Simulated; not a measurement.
## I(V) of Cr(100) / 2 layers LiH / Cr(100)

Wanted: I(V), the biased transmission and the potential profile of Cr(100) / 2 layers LiH / Cr(100).

Calculated with an electronic-structure code; plane-wave DFT, PBE+D3(BJ), PAW files; relaxation of a short slab with its lowest layers held; PAW set soft_1, in the first sound run; inputs show where later runs differ.

**1. The starting structure**

The cell holds 12 atoms: 8 Cr, 2 H and 2 Li. Cell: a = 2.884 Å, b = 2.884 Å, c = 29.293 Å, α = 90.0°, β = 90.0°, γ = 90.0°. It derives from LiH and Cr. Vacuum lies along c.

**2. Relaxation of a short slab**

The distances at the junction aren't known in advance. A short slab of four layers a side finds them cheaply; its lowest layers are held. D3(BJ) dispersion is added in case the barrier binds weakly; it also acts between the metal's atoms, where it tends to overbind.

input.yaml

```yaml
crystal:
  lattice:
    - [2.8839, 0.0, 0.0]
    - [0.0, 2.8839, 0.0]
    - [0.0, 0.0, 29.2930079532]
  atoms:
    - { symbol: Cr, position: [0.5, 0.5, 0.2048270362] }
    - { symbol: Cr, position: [0.0, 0.0, 0.2540520937] }
    - { symbol: Cr, position: [0.5, 0.5, 0.3032771511] }
    - { symbol: Cr, position: [0.0, 0.0, 0.3525022086] }
    - { symbol: H, position: [0.0, 0.0, 0.4139081705] }
    - { symbol: Li, position: [0.5, 0.5, 0.4139081705] }
    - { symbol: H, position: [0.5, 0.5, 0.4836783114] }
    - { symbol: Li, position: [0.0, 0.0, 0.4836783114] }
    - { symbol: Cr, position: [0.5, 0.5, 0.5450842733] }
    - { symbol: Cr, position: [0.0, 0.0, 0.5943093308] }
    - { symbol: Cr, position: [0.5, 0.5, 0.6435343883] }
    - { symbol: Cr, position: [0.0, 0.0, 0.6927594457] }
kpoints:
  mp_grid: { grid: [9, 9, 1] }
hamiltonian:
  xc: pbe
  dispersion: d3bj
  pseudopotentials: { kind: paw, paw: { folder: soft_1 } }
scf:
  occupations: { method: fermi_dirac, width: 0.1 }
relax:
  f_tol: 0.03
  max_steps: 80
  constraints: [{ sites: [0, 1] }]
output:
  write_potential: true
  write_density: true
  volumetric_format: npy
```

Started as:

```
> dft run input.yaml --threads 4 --pin off --max-ram 15360MiB --backend cpu --events-out ev --progress --plain --runs-dir out
```

Numbers of over 12 decimals in the logs are rounded to 6 here.

Output:

```text
Warning: crystal.symmetry: narrowed to the stabiliser of the relax constraints — unitary ops 16 → 8; lowered at sites 0, 1, 10, 11 (the operations that carried what is held of a site onto what its image site leaves free; the constrained walk keeps no symmetry that its constraints do not admit)
Engine: dft, aarch64-unknown-linux-gnu
Pseudopotentials: kind: paw
Pseudopotential: Cr, paw, valence charge 14, recommended cutoff 420 eV (normal), soft_1/Cr.paw
Pseudopotential: H, paw, valence charge 1, recommended cutoff 420 eV (normal), soft_1/H.paw
Pseudopotential: Li, paw, valence charge 3, recommended cutoff 420 eV (normal), soft_1/Li.paw
Functional definition: PBE
  parameter kappa = 0.804
  parameter beta = 0.066725
  exchange = pbe_x(kappa = kappa, mu = beta*pi^2/3)
  correlation = pbe_c(beta = beta)
Crystal: 12 atoms, lattice volume = 243.626 Å³
Basis set: ecut = 420 eV, 4741 PW (Γ), exchange–correlation on 40×40×400 points (8 copies of the dense FFT grid, shifted against one another)
Bands: 72, of which v1, the nominal top of the filled ones, is band 60 counted from 1 (59 counted from 0)
Symmetry: 8 space group operations
k-points: 15 of 81
Non-local potential: Cr, projectors of the file, l = 0: 3, l = 1: 2, l = 2: 3, l = 3: 1
Non-local potential: H, projectors of the file, l = 0: 2, l = 1: 1
Non-local potential: Li, projectors of the file, l = 0: 3, l = 1: 2, l = 2: 1
PAW form: soft (Blöchl's): semilocal exchange-correlation on the pseudo side does not see the compensation charge
PAW one-centre angular grid: Cr, 590 points (default); XC on 64 Gauss nodes
PAW one-centre angular grid: H, 110 points (default); XC on 64 Gauss nodes
PAW one-centre angular grid: Li, 110 points (default); XC on 96 Gauss nodes
Initial density: superposition of atomic densities (neutral atoms: chi_scale 0, normalization atom)
Initial wavefunctions: pseudopotential atomic-orbital guess
Functional: x = pbe(κ = 0.804, μ = 0.219515), c = pbe(β = 0.066725)
SCF iter   1: F=—  HF=-27482.132365 eV  |F-HF|=—  |Δ(HF+E_count)|=         —  Δρ=1.92e-1  dr2=4.37e2  ethr=3.10e-3  ⟨swp⟩=9.9  Hψ=4992  notcnv=0
preconditioner: auto → LDOS  [metal: Δε(μ)=0.030 eV  Ē_g=4.313 eV  σ=0.100 eV  W_gap=0.07  n_scr=58 (ndim 8)  ℏωp=17.2 eV  f_vac=0.399  D(μ)=7.05/eV (n_scr^D=48)  β→1.0]
SCF iter   2: F=—  HF=-27534.114222 eV  |F-HF|=—  |Δ(HF+E_count)|=    5.20e1  Δρ=4.43e-1  dr2=1.93e3  ethr=3.10e-3  ⟨swp⟩=5.4  Hψ=11227  notcnv=0  recentre
automatic band count: the SCF goes on with 84 bands, as 72 were too few: the levels above may hold too much charge
SCF iter   3: F=—  HF=-27464.225811 eV  |F-HF|=—  |Δ(HF+E_count)|=    6.99e1  Δρ=9.02e-2  dr2=3.75e1  ethr=3.10e-3  ⟨swp⟩=4.8  Hψ=4194  notcnv=0  defer=8
SCF iter   4: F=—  HF=-27462.139751 eV  |F-HF|=—  |Δ(HF+E_count)|=    2.09e0  Δρ=1.97e-2  dr2=4.82e0  ethr=3.10e-3  ⟨swp⟩=3.7  Hψ=2283  notcnv=0  defer=6
SCF iter   5: F=—  HF=-27461.993439 eV  |F-HF|=—  |Δ(HF+E_count)|=   1.46e-1  Δρ=1.68e-2  dr2=3.14e0  ethr=3.10e-3  ⟨swp⟩=2.6  Hψ=1736  notcnv=0  defer=5
SCF iter   6: F=—  HF=-27461.982360 eV  |F-HF|=—  |Δ(HF+E_count)|=   1.11e-2  Δρ=5.33e-3  dr2=1.53e-1  ethr=2.62e-3  ⟨swp⟩=2.4  Hψ=1519  notcnv=0  defer=5
SCF iter   7: F=—  HF=-27461.981224 eV  |F-HF|=—  |Δ(HF+E_count)|=   1.14e-3  Δρ=3.63e-3  dr2=1.39e-1  ethr=1.27e-4  ⟨swp⟩=2.2  Hψ=1896  notcnv=0  defer=5
SCF iter   8: F=—  HF=-27461.982185 eV  |F-HF|=—  |Δ(HF+E_count)|=   9.61e-4  Δρ=8.51e-4  dr2=2.52e-3  ethr=1.16e-4  ⟨swp⟩=1.4  Hψ=1261  notcnv=0  defer=5
SCF iter   9: F=—  HF=-27461.983542 eV  |F-HF|=—  |Δ(HF+E_count)|=   1.36e-3  Δρ=8.72e-4  dr2=3.36e-3  ethr=2.10e-6  ⟨swp⟩=2.3  Hψ=1792  notcnv=0  defer=5
SCF iter  10: F=—  HF=-27461.983610 eV  |F-HF|=—  |Δ(HF+E_count)|=   6.83e-5  Δρ=1.77e-4  dr2=8.48e-5  ethr=2.10e-6  ⟨swp⟩=1.1  Hψ=1257  notcnv=0  defer=5
SCF iter  11: F=—  HF=-27461.983653 eV  |F-HF|=—  |Δ(HF+E_count)|=   4.28e-5  Δρ=1.39e-4  dr2=9.46e-5  ethr=1.87e-8  ⟨swp⟩=12.7  Hψ=10600  notcnv=0
SCF iter  12: F=-27461.983649 eV  HF=-27461.983656 eV  |F-HF|=7.58e-6  |Δ(HF+E_count)|=   3.44e-6  Δρ=4.90e-5  dr2=9.46e-6  ethr=1.87e-8  ⟨swp⟩=10.5  Hψ=8908  notcnv=0
SCF 1 converged in 12 iterations: F = -27461.983649 eV  dr2 = 9.46e-6
  greatest PAW one-centre occupation: 1.000 electrons in one spin orbital (limit 2), on the Cr atom at site 1 (counted from 0), in its partial waves of l = 0
relax step   1: F+E_penalty+E_count = -27461.98364852 eV  Δ(F+E_penalty+E_count) = +0.000e0 eV  max|allowed force component| = 1.568e0 eV/Å  Δτ_max = 0.0000 Å  (12 SCF iters, dr2 threshold 2.25e-5 eV, accepted)
Bands: 84, of which v1, the nominal top of the filled ones, is band 60 counted from 1 (59 counted from 0)
Initial density: handed on by an earlier stage of this run
Initial wavefunctions: those handed on with the density
SCF iter   1: F=—  HF=-27462.688115 eV  |F-HF|=—  |Δ(HF+E_count)|=         —  Δρ=4.34e-2  dr2=1.91e1  ethr=3.10e-3  ⟨swp⟩=6.2  Hψ=3602  notcnv=0  defer=4
preconditioner: auto → LDOS  [metal: Δε(μ)=0.003 eV  Ē_g=3.993 eV  σ=0.100 eV  W_gap=0.01  n_scr=58 (ndim 8)  ℏωp=17.2 eV  f_vac=0.410  D(μ)=15.34/eV (n_scr^D=182)  β→1.0]
SCF iter   2: F=—  HF=-27462.448547 eV  |F-HF|=—  |Δ(HF+E_count)|=   2.40e-1  Δρ=1.91e-2  dr2=1.13e0  ethr=3.10e-3  ⟨swp⟩=2.0  Hψ=1718  notcnv=0  defer=6
SCF iter   3: F=—  HF=-27462.407337 eV  |F-HF|=—  |Δ(HF+E_count)|=   4.12e-2  Δρ=1.20e-2  dr2=5.40e-1  ethr=9.40e-4  ⟨swp⟩=2.1  Hψ=1825  notcnv=0  defer=6
SCF iter   4: F=—  HF=-27462.388769 eV  |F-HF|=—  |Δ(HF+E_count)|=   1.86e-2  Δρ=1.65e-3  dr2=7.47e-3  ethr=4.50e-4  ⟨swp⟩=2.0  Hψ=1576  notcnv=0  defer=6
SCF iter   5: F=—  HF=-27462.387602 eV  |F-HF|=—  |Δ(HF+E_count)|=   1.17e-3  Δρ=5.66e-4  dr2=3.58e-3  ethr=6.22e-6  ⟨swp⟩=2.1  Hψ=1784  notcnv=0  defer=6
SCF iter   6: F=—  HF=-27462.387676 eV  |F-HF|=—  |Δ(HF+E_count)|=   7.48e-5  Δρ=3.25e-4  dr2=3.46e-4  ethr=2.98e-6  ⟨swp⟩=1.4  Hψ=1317  notcnv=0  defer=6
SCF iter   7: F=—  HF=-27462.387705 eV  |F-HF|=—  |Δ(HF+E_count)|=   2.83e-5  Δρ=1.79e-4  dr2=1.10e-4  ethr=2.88e-7  ⟨swp⟩=2.0  Hψ=1674  notcnv=0  defer=6
SCF iter   8: F=-27462.387695 eV  HF=-27462.387715 eV  |F-HF|=2.03e-5  |Δ(HF+E_count)|=   1.06e-5  Δρ=7.66e-5  dr2=2.66e-5  ethr=8.33e-8  ⟨swp⟩=10.6  Hψ=9411  notcnv=0
SCF 2 converged in 8 iterations: F = -27462.387695 eV  dr2 = 2.66e-5
  greatest PAW one-centre occupation: 1.000 electrons in one spin orbital (limit 2), on the Cr atom at site 10 (counted from 0), in its partial waves of l = 0
[...]
SCF iter   6: F=—  HF=-27462.660065 eV  |F-HF|=—  |Δ(HF+E_count)|=   9.10e-5  Δρ=3.60e-4  dr2=7.21e-4  ethr=3.95e-6  ⟨swp⟩=1.9  Hψ=1432  notcnv=0  defer=7
SCF iter   7: F=—  HF=-27462.660097 eV  |F-HF|=—  |Δ(HF+E_count)|=   3.26e-5  Δρ=1.60e-4  dr2=1.16e-4  ethr=6.00e-7  ⟨swp⟩=1.9  Hψ=1510  notcnv=0  defer=7
SCF iter   8: F=-27462.660072 eV  HF=-27462.660097 eV  |F-HF|=2.55e-5  |Δ(HF+E_count)|=   1.97e-7  Δρ=7.72e-5  dr2=3.27e-5  ethr=8.33e-8  ⟨swp⟩=10.7  Hψ=9231  notcnv=0
WARN: dispersion: an atom stands within reach of a switch of its C6 between two reference coordination numbers of its element: through that C6 alone, e_disp changes by 0.025 eV or more while the distances to its neighbours run over a stretch of 0.05 Å that contains this geometry (sites counted from 0 in the run's list of atoms or, in a supercell that it derives, in that cell's: here a list of 12) — site 0 (Cr): coordination number 6.622 (about 6.18 to 7.06 with every neighbour 0.05 Å farther or nearer), switch near 6.223 between the references 10.619 (weight 1.00) and 1.827 (weight 0.00), e_disp changing by some 0.19 eV. [rest of the remark cut]
SCF 3 converged in 8 iterations: F = -27462.660072 eV  dr2 = 3.27e-5
  greatest PAW one-centre occupation: 1.000 electrons in one spin orbital (limit 2), on the Cr atom at site 2 (counted from 0), in its partial waves of l = 0
relax step   3: F+E_penalty+E_count = -27462.66007152 eV  Δ(F+E_penalty+E_count) = -2.724e-1 eV  max|allowed force component| = 4.458e-1 eV/Å  Δτ_max = 0.1920 Å  (8 SCF iters, dr2 threshold 1.00e-4 eV, accepted)
[...]
relax step   4: F+E_penalty+E_count = -27462.73373208 eV  Δ(F+E_penalty+E_count) = -7.366e-2 eV  max|allowed force component| = 1.570e-1 eV/Å  Δτ_max = 0.1920 Å  (11 SCF iters, dr2 threshold 2.30e-5 eV, accepted)
[...]
relax step   5: F+E_penalty+E_count = -27462.77535174 eV  Δ(F+E_penalty+E_count) = -4.162e-2 eV  max|allowed force component| = 1.500e-1 eV/Å  Δτ_max = 0.1936 Å  (11 SCF iters, dr2 threshold 2.85e-6 eV, accepted)
[...]
relax step   6: F+E_penalty+E_count = -27462.78511883 eV  Δ(F+E_penalty+E_count) = -9.767e-3 eV  max|allowed force component| = 1.643e-1 eV/Å  Δτ_max = 0.1377 Å  (9 SCF iters, dr2 threshold 2.79e-6 eV, accepted)
[...]
relax step   7: F+E_penalty+E_count = -27462.78920718 eV  Δ(F+E_penalty+E_count) = -4.088e-3 eV  max|allowed force component| = 6.544e-2 eV/Å  Δτ_max = 0.0621 Å  (6 SCF iters, dr2 threshold 2.46e-5 eV, accepted)
SCF iter   1: F=—  HF=-27462.790852 eV  |F-HF|=—  |Δ(HF+E_count)|=         —  Δρ=1.56e-3  dr2=4.49e-2  ethr=1.06e-3  ⟨swp⟩=2.0  Hψ=1800  notcnv=0  defer=8
preconditioner: auto → LDOS  [metal: Δε(μ)=0.016 eV  Ē_g=4.168 eV  σ=0.100 eV  W_gap=0.04  n_scr=58 (ndim 8)  ℏωp=17.2 eV  f_vac=0.434  D(μ)=14.44/eV (n_scr^D=166)  β→1.0]
SCF iter   2: F=—  HF=-27462.790278 eV  |F-HF|=—  |Δ(HF+E_count)|=   5.74e-4  Δρ=1.14e-3  dr2=3.43e-3  ethr=3.74e-5  ⟨swp⟩=1.4  Hψ=1466  notcnv=0  defer=8
SCF iter   3: F=—  HF=-27462.790017 eV  |F-HF|=—  |Δ(HF+E_count)|=   2.61e-4  Δρ=8.25e-4  dr2=2.43e-3  ethr=2.86e-6  ⟨swp⟩=2.0  Hψ=1778  notcnv=0  defer=8
SCF iter   4: F=—  HF=-27462.789930 eV  |F-HF|=—  |Δ(HF+E_count)|=   8.71e-5  Δρ=1.18e-4  dr2=3.26e-5  ethr=2.02e-6  ⟨swp⟩=1.0  Hψ=1252  notcnv=0  defer=8
SCF iter   5: F=—  HF=-27462.789956 eV  |F-HF|=—  |Δ(HF+E_count)|=   2.56e-5  Δρ=2.98e-5  dr2=5.28e-6  ethr=2.72e-8  ⟨swp⟩=2.5  Hψ=1867  notcnv=0  defer=8
SCF iter   6: F=—  HF=-27462.789956 eV  |F-HF|=—  |Δ(HF+E_count)|=   1.38e-7  Δρ=1.58e-5  dr2=1.46e-6  ethr=4.40e-9  ⟨swp⟩=2.0  Hψ=1488  notcnv=0  defer=8
SCF iter   7: F=—  HF=-27462.789956 eV  |F-HF|=—  |Δ(HF+E_count)|=   2.85e-7  Δρ=6.80e-6  dr2=1.40e-7  ethr=1.21e-9  ⟨swp⟩=1.9  Hψ=1540  notcnv=0  defer=8
SCF iter   8: F=-27462.789956 eV  HF=-27462.789956 eV  |F-HF|=2.43e-8  |Δ(HF+E_count)|=   3.45e-8  Δρ=2.14e-6  dr2=2.58e-8  ethr=8.33e-11  ⟨swp⟩=9.9  Hψ=7295  notcnv=0
SCF 8 converged in 8 iterations: F = -27462.789956 eV  dr2 = 2.58e-8
relax step   8: F+E_penalty+E_count = -27462.78995595 eV  Δ(F+E_penalty+E_count) = -7.488e-4 eV  max|allowed force component| = 9.162e-3 eV/Å  Δτ_max = 0.0149 Å  (8 SCF iters, accepted)
NSCF: frozen V_eff on 15 k-points
the band table was solved once a step of the walk had ended and its energy, with any forces and stress, was formed, with the checks that follow a solve (5787 applications of the Hamiltonian). They found nothing against the state; the energy, forces and stress were not computed again (output.eigenvalues in the input reference)
WARN: The output density's exchange-correlation potential varies sharply where the density is thin. Do not read a vacuum level from v_tot or v_xc, or from such a field of the output density. On a cell that repeats whose density bears no net charge and no dipole along the vacuum's axis use v_es (v_loc + v_h of the components); under efield.dipole_correction with no amplitude use v_es + v_field, which holds any externa [...]
SCF converged after 8 iterations
Free energy (F): -27462.789956 eV
Harris-Foulkes:  -27462.789956 eV  (|F-HF|=2.43e-8)
Internal energy: -27462.328251 eV  (E = F + TS)
E sigma→0 (E₀):  -27462.559104 eV
Entropy (-TS):   -0.461705 eV (-38.475 meV/atom)
Fermi energy:    5.732713 eV
--- Per-component energies (eV) ---
  E_band       = -2799.801904
  E_kinetic    = 2486.619361
  E_local      = -165738.069877  (includes V_loc(G=0)·N_el)
  E_nonlocal   = 306.268522
  E_hartree    = 81787.949567
  E_xc         = -961.616050
  E_vxc        = -1224.471388  (∫ρ·V_xc dr)
  E_paw        = -9804.467924  (= ΣΔE_a)
  E_vpaw       = -2206.048391  (= ΣTr[D̂ρ^β])
  E_aug_tail   = 0.004304  (compensation charges beyond the density's cutoff)
  E_ewald      = 64464.724747
  E_disp       = -3.740902  (pairwise vdW)
  E_smearing   = -0.461705  (= −TS)
  E_closure    = 0.000000  (closes the sum)
  Σ components = -27462.789956   (vs F -27462.789956, Δ=0.00e0)
--- Forces (eV/Å), atoms counted from 1 ---
  atom   1  Cr     0.00000000     0.00000000     1.82014807
  atom   2  Cr     0.00000000     0.00000000    -1.82782723
  atom   3  Cr     0.00000000     0.00000000     0.00188116
  atom   4  Cr     0.00000000     0.00000000    -0.00916226
  atom   5  H     -0.00000000     0.00000000     0.00721012
  atom   6  Li    -0.00000000     0.00000000     0.00321085
  atom   7  H      0.00000000     0.00000000     0.00175296
  atom   8  Li     0.00000000     0.00000000    -0.00351192
  atom   9  Cr    -0.00000000     0.00000000     0.00488682
  atom  10  Cr     0.00000000     0.00000000     0.00200387
  atom  11  Cr    -0.00000000     0.00000000    -0.00019871
  atom  12  Cr     0.00000000     0.00000000    -0.00028638
  max |Σ_I F_I| component: 1.07e-4 eV/Å
--- Band table (eV; the first three rows and the last of 15) ---
  k-point 0: bands = [... 56 lower, 5.5648, 5.5717, 5.5717, 5.6284, 5.6284, 5.6318, 6.1218, 6.1427, ... 20 higher]
  k-point 1: bands = [... 56 lower, 5.5323, 5.6112, 5.6616, 5.7073, 5.7912, 5.8270, 5.8950, 6.0894, ... 20 higher]
  k-point 2: bands = [... 56 lower, 5.2756, 5.5554, 5.5613, 5.6290, 5.7062, 5.8026, 6.2335, 6.4624, ... 20 higher]
  k-point 14: bands = [... 56 lower, 5.7655, 5.7992, 6.1271, 6.1967, 6.5930, 6.7796, 6.8158, 6.9117, ... 20 higher]
--- Relaxed structure (8 steps of the walk, 8 accepted, 0 SCFs on fresh bases) ---
  F+E_penalty+E_count = -27462.78995595 eV   max|allowed force component| = 9.162e-3 eV/Å
  atoms:
    - { symbol: Cr, position: [0.5, 0.5, 0.204827] }
    - { symbol: Cr, position: [0.0, 0.0, 0.254052] }
    - { symbol: Cr, position: [0.5, 0.5, 0.304414] }
    - { symbol: Cr, position: [0, 0.0, 0.345725] }
    - { symbol: H, position: [0, 0.0, 0.406097] }
    - { symbol: Li, position: [0.5, 0.5, 0.405635] }
    - { symbol: H, position: [0.5, 0.5, 0.469344] }
    - { symbol: Li, position: [0, 0.0, 0.469688] }
    - { symbol: Cr, position: [0.5, 0.5, 0.529862] }
    - { symbol: Cr, position: [0, 0.0, 0.568217] }
    - { symbol: Cr, position: [0.5, 0.5, 0.623268] }
    - { symbol: Cr, position: [0, 0.0, 0.661666] }
```

Elapsed: 82 s, on 4 threads of Arm Neoverse V1, shared host; peak memory 0.85 GiB.

This run has no spin polarisation, although Cr can carry a moment.

Step by step:

```csv
step,energy less that of the first step (eV),largest force component (eV/Å)
1,0.0000,1.5681
2,-0.4040,1.3102
3,-0.6764,0.4458
4,-0.7501,0.1570
5,-0.7917,0.1500
6,-0.8015,0.1643
7,-0.8056,0.0654
8,-0.8063,0.0092
```

The atoms that moved most (Å):

```csv
atom,dx,dy,dz,length
Cr12,0.000,0.000,-0.911,0.911
Cr10,0.000,0.000,-0.764,0.764
Cr11,0.000,0.000,-0.594,0.594
Cr9,0.000,0.000,-0.446,0.446
H7,0.000,0.000,-0.420,0.420
Li8,0.000,0.000,-0.410,0.410
Li6,0.000,0.000,-0.242,0.242
H5,0.000,0.000,-0.229,0.229
```

This step gave:

```yaml
free_energy: -27462.7900 eV
energy_at_zero_smearing: -27462.5591 eV
fermi_energy: 5.733 eV
```

One spacing between layers goes from 1.44 Å at the start to 1.12 Å. The largest force component on a free atom ends at 0.0092 eV/Å, under the tolerance of 0.03, after 8 steps.

(Part 1 of 2 ends here.)

[Logs are printed without paths, hosts, clocks, repeated set-up lines and the standing remarks that a program may print on its own settings, such as how far it seeks lower states.]

[Hosts, paths, dates, database ids (printed as entryN), source tags and the programs' standing remarks are cut or masked in the printed files.]
